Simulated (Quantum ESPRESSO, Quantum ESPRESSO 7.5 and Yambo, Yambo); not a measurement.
# A GW chain in Yambo: LiBr (honeycomb monolayer)

Wanted: ground state, empty states, screening and self-energy for LiBr (honeycomb monolayer).

Program: Quantum ESPRESSO 7.5 and Yambo 5.3.0. Level of theory: PBE and many-body steps on it, plane waves. Results are calculated unless marked as measured.

### Step 1. The starting structure

The cell holds 2 atoms: 1 Li and 1 Br. Its edges and angles: a = 4.238 Å, b = 4.238 Å, c = 14.000 Å, α = 90.0°, β = 90.0°, γ = 120.0°. Vacuum lies along c.

The structure was relaxed with PBE. The runs that relaxed it are not among those shown.

### Step 2. Ground state

This step: Quantum ESPRESSO 7.5; DFT, PBE, plane waves, norm-conserving pseudopotentials.

The ground-state density comes first.

pw.in

```
&control
  calculation = 'scf'
  prefix = 'x'
  outdir = 'o'
  pseudo_dir = 'pseudo'
/
&system
  ibrav = 0
  nat = 2
  ntyp = 2
  ecutwfc = 76.0
  nbnd = 15
  force_symmorphic = .true.
/
&electrons
  conv_thr = 1e-10
  electron_maxstep = 80
  mixing_beta = 0.5
/
ATOMIC_SPECIES
  Li 6.94 Li.upf
  Br 79.904 Br.upf
CELL_PARAMETERS angstrom
  4.2378004608 -0.0000000002 0.0000000000
  -2.1189002302 3.6700428553 0.0000000000
  0.0000000000 0.0000000000 14.0000000000
ATOMIC_POSITIONS crystal
  Li 0.3333333333 0.6666666667 0.4998186375
  Br 0.6666666667 0.3333333333 0.5001813625
K_POINTS automatic
  9 9 1 0 0 0
```

On the command line:

```bash
> OMP_NUM_THREADS=1 mpirun -n 4 pw.x -nk 4 -in pw.in > pw.out
```

The log of the run:

```text
Program PWSCF v.7.5 starts

     This program is part of the open-source Quantum ESPRESSO suite
     for quantum simulation of materials; please cite
         "P. Giannozzi et al., J. Phys.:Condens. Matter 21 395502 (2009);
         "P. Giannozzi et al., J. Phys.:Condens. Matter 29 465901 (2017);
         "P. Giannozzi et al., J. Chem. Phys. 152 154105 (2020);
     in publications or presentations arising from this work. More details at
     Message from routine setup:
     using ibrav=0 with symmetry is DISCOURAGED, use correct ibrav instead

     G-vector sticks info

     bravais-lattice index     =            0
     lattice parameter (alat)  =       8.0083  a.u.
     unit-cell volume          =    1469.3873 (a.u.)^3
     number of atoms/cell      =            2
     number of atomic types    =            2
     number of electrons       =        20.00
     number of Kohn-Sham states=           15
     kinetic-energy cutoff     =      76.0000  Ry
     charge density cutoff     =     304.0000  Ry
     scf convergence threshold =      1.0E-10
     mixing beta               =       0.5000
     number of iterations used =            8  plain     mixing
     Exchange-correlation= PBE
                           (   1   4   3   4   0   0   0)

     celldm(1)=   8.008282  celldm(2)=   0.000000  celldm(3)=   0.000000
     celldm(4)=   0.000000  celldm(5)=   0.000000  celldm(6)=   0.000000

     crystal axes: (cart. coord. in units of alat)
               a(1) = (   1.000000  -0.000000   0.000000 )
               a(2) = (  -0.500000   0.866025   0.000000 )
               a(3) = (   0.000000   0.000000   3.303601 )

     reciprocal axes: (cart. coord. in units 2 pi/alat)
               b(1) = (  1.000000  0.577350 -0.000000 )
               b(2) = (  0.000000  1.154701 -0.000000 )
               b(3) = ( -0.000000 -0.000000  0.302700 )
     Pseudo is Norm-conserving, Zval =  3.0
     Generated using ONCVPSP code by D. R. Hamann
     Using radial grid of 1944 points,  4 beta functions with:
     Pseudo is Norm-conserving + core correction, Zval = 17.0
     Generated using ONCVPSP code by D. R. Hamann
     Using radial grid of 1098 points,  6 beta functions with:
     Li                3.00     6.94000     Li( 1.00)
     Br               17.00    79.90400     Br( 1.00)

      6 Sym. Ops. (no inversion) found

   Cartesian axes

     site n.     atom                  positions (alat units)
         1        Li     tau(   1) = (  -0.0000000   0.5773503   1.6512011  )
         2        Br     tau(   2) = (   0.5000000   0.2886751   1.6523994  )

     number of k points=    12
                       cart. coord. in units 2pi/alat
        k(    1) = (   0.0000000   0.0000000   0.0000000), wk =   0.0246914
        k(    2) = (   0.0000000   0.1283001   0.0000000), wk =   0.1481481
        k(    3) = (   0.0000000   0.2566001   0.0000000), wk =   0.1481481
        k(    4) = (   0.0000000   0.3849002   0.0000000), wk =   0.1481481
        k(    5) = (   0.0000000   0.5132002   0.0000000), wk =   0.1481481
        k(    6) = (   0.1111111   0.1924501   0.0000000), wk =   0.1481481
        k(    7) = (   0.1111111   0.3207501   0.0000000), wk =   0.2962963
        k(    8) = (   0.1111111   0.4490502   0.0000000), wk =   0.2962963
        k(    9) = (   0.1111111   0.5773503   0.0000000), wk =   0.1481481
        k(   10) = (   0.2222222   0.3849002   0.0000000), wk =   0.1481481
        k(   11) = (   0.2222222   0.5132002   0.0000000), wk =   0.2962963
        k(   12) = (   0.3333333   0.5773503   0.0000000), wk =   0.0493827

     Dense  grid:   131511 G-vectors     FFT dimensions: (  45,  45, 150)

     Initial potential from superposition of free atoms

     starting charge      19.9954, renormalised to      20.0000
     Starting wfcs are   11 randomized atomic wfcs +    4 random wfcs

     per-process dynamical memory:    85.4 Mb

     Self-consistent Calculation

     iteration #  1     ecut=    76.00 Ry     beta= 0.50

     Threshold (ethr) on eigenvalues was too large:
     Diagonalizing with lowered threshold

     total energy              =    -285.36956595 Ry
     estimated scf accuracy    <       0.05020817 Ry

     iteration #  2     ecut=    76.00 Ry     beta= 0.50

     total energy              =    -285.37677089 Ry
     estimated scf accuracy    <       0.00405540 Ry

     iteration #  3     ecut=    76.00 Ry     beta= 0.50

     total energy              =    -285.37705159 Ry
     estimated scf accuracy    <       0.00071748 Ry

     iteration #  4     ecut=    76.00 Ry     beta= 0.50

     total energy              =    -285.37712196 Ry
     estimated scf accuracy    <       0.00001494 Ry

     iteration #  5     ecut=    76.00 Ry     beta= 0.50

     total energy              =    -285.37712449 Ry
     estimated scf accuracy    <       0.00000459 Ry

     iteration #  6     ecut=    76.00 Ry     beta= 0.50

     total energy              =    -285.37712515 Ry
     estimated scf accuracy    <       0.00000008 Ry

     iteration #  7     ecut=    76.00 Ry     beta= 0.50

     total energy              =    -285.37712519 Ry
     estimated scf accuracy    <       0.00000001 Ry

     iteration #  8     ecut=    76.00 Ry     beta= 0.50

     total energy              =    -285.37712519 Ry
     estimated scf accuracy    <          1.8E-09 Ry

     iteration #  9     ecut=    76.00 Ry     beta= 0.50

     End of self-consistent calculation

          k = 0.0000 0.0000 0.0000 ( 16381 PWs)   bands (ev):

   -63.2484 -63.2484 -63.1915 -63.1915 -63.1758 -48.7111 -17.3657  -5.4811
    -5.1729  -5.1729   0.2836   1.7139   2.0618   3.4979   3.9041

          k = 0.0000 0.1283 0.0000 ( 16399 PWs)   bands (ev):

   -63.2484 -63.2484 -63.1915 -63.1915 -63.1758 -48.7110 -17.3538  -5.4348
    -5.3480  -5.2289   0.4991   1.7834   2.2105   3.4744   3.9877

          k = 0.0000 0.2566 0.0000 ( 16421 PWs)   bands (ev):

   -63.2484 -63.2483 -63.1915 -63.1915 -63.1758 -48.7109 -17.3235  -5.7459
    -5.3637  -5.3124   1.0351   1.9370   2.6004   3.5221   3.9069

          k = 0.0000 0.3849 0.0000 ( 16455 PWs)   bands (ev):

     [... further k-points ...]

     highest occupied, lowest unoccupied level (ev):    -4.9869    0.2836

!    total energy              =    -285.37712519 Ry
     estimated scf accuracy    <          2.3E-11 Ry

     The total energy is the sum of the following terms:
     one-electron contribution =    -502.52382550 Ry
     hartree contribution      =     241.98814418 Ry
     xc contribution           =     -47.93968457 Ry
     ewald contribution        =      23.09824070 Ry

     convergence has been achieved in   9 iterations

     XML data file, charge density, pseudopotentials, collected wavefunctions

=------------------------------------------------------------------------------=
   JOB DONE.
=------------------------------------------------------------------------------=
```

Run time: 15 s. Hardware: 4 MPI ranks of Arm Neoverse V1, shared host; peak memory 0.55 GiB; 61 s of CPU time.

Numbers from this step:

| Quantity | Value |
| --- | --- |
| total energy | -3882.7536 eV |
| gap | 5.270 eV |
| k of the valence top | 0.3333, 0.3333, 0 |
| k of the conduction bottom | 0, 0, 0 |
| least direct gap | 5.456 eV |

The gap is indirect, with the least direct gap 0.19 eV higher.

### Step 3. Bands along the symmetry lines

Levels along a band path, at the cheap level, show where the edges lie and whether the meshes to come will hold them.

pw.in

```
&control
  calculation = 'bands'
  prefix = 'x'
  outdir = 'o'
  pseudo_dir = 'pseudo'
/
&system
  ibrav = 0
  nat = 2
  ntyp = 2
  ecutwfc = 76.0
  nbnd = 16
  force_symmorphic = .true.
/
&electrons
  conv_thr = 1e-9
  electron_maxstep = 80
  diago_full_acc = .true.
  diago_thr_init = 5e-6
/
ATOMIC_SPECIES
  Li 6.94 Li.upf
  Br 79.904 Br.upf
CELL_PARAMETERS angstrom
  4.2378004608 -0.0000000002 0.0000000000
  -2.1189002302 3.6700428553 0.0000000000
  0.0000000000 0.0000000000 14.0000000000
ATOMIC_POSITIONS crystal
  Li 0.3333333333 0.6666666667 0.4998186375
  Br 0.6666666667 0.3333333333 0.5001813625
K_POINTS crystal
  25
  0.00000000 0.00000000 0.00000000 1
  0.06250000 0.00000000 0.00000000 1
  0.12500000 0.00000000 0.00000000 1
  0.18750000 0.00000000 0.00000000 1
  0.25000000 0.00000000 0.00000000 1
  0.31250000 0.00000000 0.00000000 1
  0.37500000 0.00000000 0.00000000 1
  0.43750000 0.00000000 0.00000000 1
  0.50000000 0.00000000 0.00000000 1
  0.47916667 0.04166667 0.00000000 1
  0.45833333 0.08333333 0.00000000 1
  0.43750000 0.12500000 0.00000000 1
  0.41666666 0.16666666 0.00000000 1
  0.39583333 0.20833333 0.00000000 1
  0.37500000 0.25000000 0.00000000 1
  0.35416666 0.29166666 0.00000000 1
  0.33333333 0.33333333 0.00000000 1
  0.29166666 0.29166666 0.00000000 1
  0.25000000 0.25000000 0.00000000 1
  0.20833333 0.20833333 0.00000000 1
  0.16666666 0.16666666 0.00000000 1
  0.12500000 0.12500000 0.00000000 1
  0.08333333 0.08333333 0.00000000 1
  0.04166667 0.04166667 0.00000000 1
  0.00000000 0.00000000 0.00000000 1
```

The log of the run:

```text
[banner, memory and clock lines left out]
Program PWSCF v.7.5 starts

     Atomic positions and unit cell read from directory:
     o/x.save/

     Message from routine setup:
     using ibrav=0 with symmetry is DISCOURAGED, use correct ibrav instead

     G-vector sticks info

     bravais-lattice index     =            0
     lattice parameter (alat)  =       8.0083  a.u.
     unit-cell volume          =    1469.3873 (a.u.)^3
     number of atoms/cell      =            2
     number of atomic types    =            2
     number of electrons       =        20.00
     number of Kohn-Sham states=           16
     kinetic-energy cutoff     =      76.0000  Ry
     charge density cutoff     =     304.0000  Ry
     Exchange-correlation= PBE
                           (   1   4   3   4   0   0   0)

     celldm(1)=   8.008282  celldm(2)=   0.000000  celldm(3)=   0.000000
     celldm(4)=   0.000000  celldm(5)=   0.000000  celldm(6)=   0.000000

     crystal axes: (cart. coord. in units of alat)
               a(1) = (   1.000000  -0.000000   0.000000 )
               a(2) = (  -0.500000   0.866025   0.000000 )
               a(3) = (   0.000000   0.000000   3.303601 )

     reciprocal axes: (cart. coord. in units 2 pi/alat)
               b(1) = (  1.000000  0.577350 -0.000000 )
               b(2) = (  0.000000  1.154701 -0.000000 )
               b(3) = ( -0.000000 -0.000000  0.302700 )
     Pseudo is Norm-conserving, Zval =  3.0
     Generated using ONCVPSP code by D. R. Hamann
     Using radial grid of 1944 points,  4 beta functions with:
     Pseudo is Norm-conserving + core correction, Zval = 17.0
     Generated using ONCVPSP code by D. R. Hamann
     Using radial grid of 1098 points,  6 beta functions with:
     Li                3.00     6.94000     Li( 1.00)
     Br               17.00    79.90400     Br( 1.00)

      6 Sym. Ops. (no inversion) found

   Cartesian axes

     site n.     atom                  positions (alat units)
         1        Li     tau(   1) = (  -0.0000000   0.5773503   1.6512011  )
         2        Br     tau(   2) = (   0.5000000   0.2886751   1.6523994  )

     number of k points=    25
                       cart. coord. in units 2pi/alat
        k(    1) = (   0.0000000   0.0000000   0.0000000), wk =   0.0800000
        k(    2) = (   0.0625000   0.0360844   0.0000000), wk =   0.0800000
        k(    3) = (   0.1250000   0.0721688   0.0000000), wk =   0.0800000
[...]
[... 13 further rows ...]
        k(   24) = (   0.0416667   0.0721688   0.0000000), wk =   0.0800000
        k(   25) = (   0.0000000   0.0000000   0.0000000), wk =   0.0800000

     Dense  grid:   131511 G-vectors     FFT dimensions: (  45,  45, 150)

     The potential is recalculated from file :
     o/x.save/charge-density

     Starting wfcs are   11 randomized atomic wfcs +    5 random wfcs

     Band Structure Calculation

     End of band structure calculation

          k = 0.0000 0.0000 0.0000 ( 16381 PWs)   bands (ev):

   -63.2484 -63.2484 -63.1916 -63.1916 -63.1759 -48.7111 -17.3657  -5.4811
    -5.1729  -5.1729   0.2836   1.7139   2.0618   3.4980   3.9041   3.9043

          k = 0.0625 0.0361 0.0000 ( 16405 PWs)   bands (ev):

   -63.2484 -63.2484 -63.1916 -63.1916 -63.1759 -48.7111 -17.3619  -5.4662
[...]
k = 0.1250 0.0722 0.0000 ( 16405 PWs)   bands (ev):

[...]
k = 0.0417 0.0722 0.0000 ( 16411 PWs)   bands (ev):

[...]
k = 0.0000 0.0000 0.0000 ( 16381 PWs)   bands (ev):

   -63.2484 -63.2484 -63.1916 -63.1916 -63.1759 -48.7111 -17.3657  -5.4811
    -5.1729  -5.1729   0.2836   1.7139   2.0618   3.4979   3.9041   3.9042

     XML data file, pseudopotentials, collected wavefunctions
```

Elapsed: 13 s, on 4 MPI ranks; peak memory 0.42 GiB.

Numbers from this step:

```
gap                        : 5.271 eV
k of the valence top       : 0.3333, 0.3333, 0
k of the conduction bottom : 0, 0, 0
least direct gap           : 5.456 eV
```

The gap is 5.271 eV, as in the run before at this level.

Electronic bands along the path, in eV, zero at the top of the highest filled band:

```
  point  band 7  band 8  band 9  band 10  band 11  band 12  band 13  band 14
      Γ  -12.38   -0.49   -0.19    -0.19     5.27     6.70     7.05     8.48
halfway  -12.33   -0.87   -0.41    -0.29     6.18     6.96     7.70     8.56
      M  -12.27   -1.42   -0.62    -0.06     6.94     7.21     8.80     9.17
halfway  -12.27   -1.38   -0.78    -0.03     7.09     7.83     8.92     9.16
      K  -12.26   -1.33   -0.96     0.00     7.31     8.67     9.07     9.09
halfway  -12.31   -0.97   -0.52    -0.23     6.48     7.01     7.98     8.69
      Γ  -12.38   -0.49   -0.19    -0.19     5.27     6.70     7.05     8.48
```

The electronic bands as a text plot (rows in eV, shown from -8.0 to 8.9 only):

```
    8.5 |++++++++++++++   +++++++++   +++++++++++++++++++++++++++
    7.8 |         ++++++++       +++++        +++   ++++++
    7.1 |++++++++++++++++++++++++++++++++++++++++++++++++++++++++
    6.4 |++++     +++++                             +++      ++++
    5.7 |    +++++                                     ++++++
    5.0 |++++                                                ++++
    4.3 |
    3.6 |
    2.9 |
    2.2 |
    1.5 |
    0.8 |
    0.1 |******      **********************************      ****
   -0.6 |********************************************************
   -1.3 |            **********************************
   -2.0 |
   -2.7 |
   -3.4 |
   -4.1 |
   -4.8 |
   -5.5 |
   -6.2 |
   -6.9 |
   -7.6 |
         Γ                   M           K                      Γ
```

### Step 4. Empty states on the mesh, 6×6×1 mesh, 182 bands

The sums over transitions need many empty states on a uniform mesh; this step solves for them.

pw.in

```
&control
  calculation = 'nscf'
  prefix = 'x'
  outdir = 'o'
  pseudo_dir = 'pseudo'
/
&system
  ibrav = 0
  nat = 2
  ntyp = 2
  ecutwfc = 76.0
  nbnd = 182
  force_symmorphic = .true.
/
&electrons
  conv_thr = 1e-9
  electron_maxstep = 80
  diago_full_acc = .true.
  diago_thr_init = 5e-6
/
ATOMIC_SPECIES
  Li 6.94 Li.upf
  Br 79.904 Br.upf
CELL_PARAMETERS angstrom
  4.2378004608 -0.0000000002 0.0000000000
  -2.1189002302 3.6700428553 0.0000000000
  0.0000000000 0.0000000000 14.0000000000
ATOMIC_POSITIONS crystal
  Li 0.3333333333 0.6666666667 0.4998186375
  Br 0.6666666667 0.3333333333 0.5001813625
K_POINTS automatic
  6 6 1 0 0 0
```

The log of the run:

```text
[banner, memory and clock lines left out]
Program PWSCF v.7.5 starts

     Atomic positions and unit cell read from directory:
     o/x.save/

     Message from routine setup:
     using ibrav=0 with symmetry is DISCOURAGED, use correct ibrav instead

     G-vector sticks info

     bravais-lattice index     =            0
     lattice parameter (alat)  =       8.0083  a.u.
     unit-cell volume          =    1469.3873 (a.u.)^3
     number of atoms/cell      =            2
     number of atomic types    =            2
     number of electrons       =        20.00
     number of Kohn-Sham states=          182
     kinetic-energy cutoff     =      76.0000  Ry
     charge density cutoff     =     304.0000  Ry
     Exchange-correlation= PBE
                           (   1   4   3   4   0   0   0)

     celldm(1)=   8.008282  celldm(2)=   0.000000  celldm(3)=   0.000000
     celldm(4)=   0.000000  celldm(5)=   0.000000  celldm(6)=   0.000000

     crystal axes: (cart. coord. in units of alat)
               a(1) = (   1.000000  -0.000000   0.000000 )
               a(2) = (  -0.500000   0.866025   0.000000 )
               a(3) = (   0.000000   0.000000   3.303601 )

     reciprocal axes: (cart. coord. in units 2 pi/alat)
               b(1) = (  1.000000  0.577350 -0.000000 )
               b(2) = (  0.000000  1.154701 -0.000000 )
               b(3) = ( -0.000000 -0.000000  0.302700 )
     Pseudo is Norm-conserving, Zval =  3.0
     Generated using ONCVPSP code by D. R. Hamann
     Using radial grid of 1944 points,  4 beta functions with:
     Pseudo is Norm-conserving + core correction, Zval = 17.0
     Generated using ONCVPSP code by D. R. Hamann
     Using radial grid of 1098 points,  6 beta functions with:
     Li                3.00     6.94000     Li( 1.00)
     Br               17.00    79.90400     Br( 1.00)

      6 Sym. Ops. (no inversion) found

   Cartesian axes

     site n.     atom                  positions (alat units)
         1        Li     tau(   1) = (  -0.0000000   0.5773503   1.6512011  )
         2        Br     tau(   2) = (   0.5000000   0.2886751   1.6523994  )

     number of k points=     7
                       cart. coord. in units 2pi/alat
        k(    1) = (   0.0000000   0.0000000   0.0000000), wk =   0.0555556
        k(    2) = (   0.0000000   0.1924501   0.0000000), wk =   0.3333333
        k(    3) = (   0.0000000   0.3849002   0.0000000), wk =   0.3333333
        k(    4) = (  -0.0000000  -0.5773503   0.0000000), wk =   0.1666667
        k(    5) = (   0.1666667   0.2886751   0.0000000), wk =   0.3333333
        k(    6) = (   0.1666667   0.4811252   0.0000000), wk =   0.6666667
        k(    7) = (   0.3333333   0.5773503   0.0000000), wk =   0.1111111

     Dense  grid:   131511 G-vectors     FFT dimensions: (  45,  45, 150)

     The potential is recalculated from file :
     o/x.save/charge-density

     Starting wfcs are   11 randomized atomic wfcs +  171 random wfcs

     Band Structure Calculation

     End of band structure calculation

          k = 0.0000 0.0000 0.0000 ( 16381 PWs)   bands (ev):

   -63.2484 -63.2484 -63.1916 -63.1916 -63.1759 -48.7111 -17.3657  -5.4811
    -5.1729  -5.1729   0.2836   1.7139   2.0618   3.4979   3.9041   3.9041
     4.0221   6.3295   6.7251   8.3523   8.3523   9.5711  10.4122  10.7212
[...]
[... 11 further rows ...]
[...]
46.8348  46.8349  47.3845  47.3845  47.4236  47.4236

          k = 0.0000 0.1925 0.0000 ( 16411 PWs)   bands (ev):

[...]
[... 11 further rows ...]
[...]
46.5236  46.5248  47.0196  47.0590  47.4558  47.5266

          k = 0.0000 0.3849 0.0000 ( 16455 PWs)   bands (ev):

[...]
24.9424  25.1050  25.2905  25.8022  25.9110  26.0467  26.1777  26.3631
     [... 11 further rows ...]
    45.9886  46.0793  46.1535  46.2039  46.3393  46.6651  47.1829  47.3285
    48.0957  48.3244  48.3787  48.4153  48.5462  48.5662

          k =-0.0000-0.5774 0.0000 ( 16436 PWs)   bands (ev):

     [... further k-points ...]

     highest occupied, lowest unoccupied level (ev):    -4.9869    0.2836

     XML data file, pseudopotentials, collected wavefunctions
```

Elapsed: 64 s, on 4 MPI ranks; peak memory 1.3 GiB; 4.2 min of CPU time.

This step gave:

```
gap                                                           : 5.271 eV
k of the valence top                                          : 0.3333, 0.3333, 0
k of the conduction bottom                                    : 0, 0, 0
least direct gap                                              : 5.456 eV
k points computed                                             : 7
lowest point of the top converged band, above the valence top : 52.4105 eV
```

On this mesh the gap is 5.271 eV.

[end of part 1 of 2]

[Paths, hosts, dates, memory and timing lines, banners, echoed tables and standing remarks are left out of the program output.]

[Logs are printed without paths, hosts, clocks, repeated set-up lines and the standing remarks that a program may print on its own settings, such as how far it seeks lower states.]

[Runs of the session that timed out or met a known fault of the program may be left out.]

[Hosts, paths, dates, database ids (printed as entryN), source tags and the programs' standing remarks are cut or masked in the printed files.]
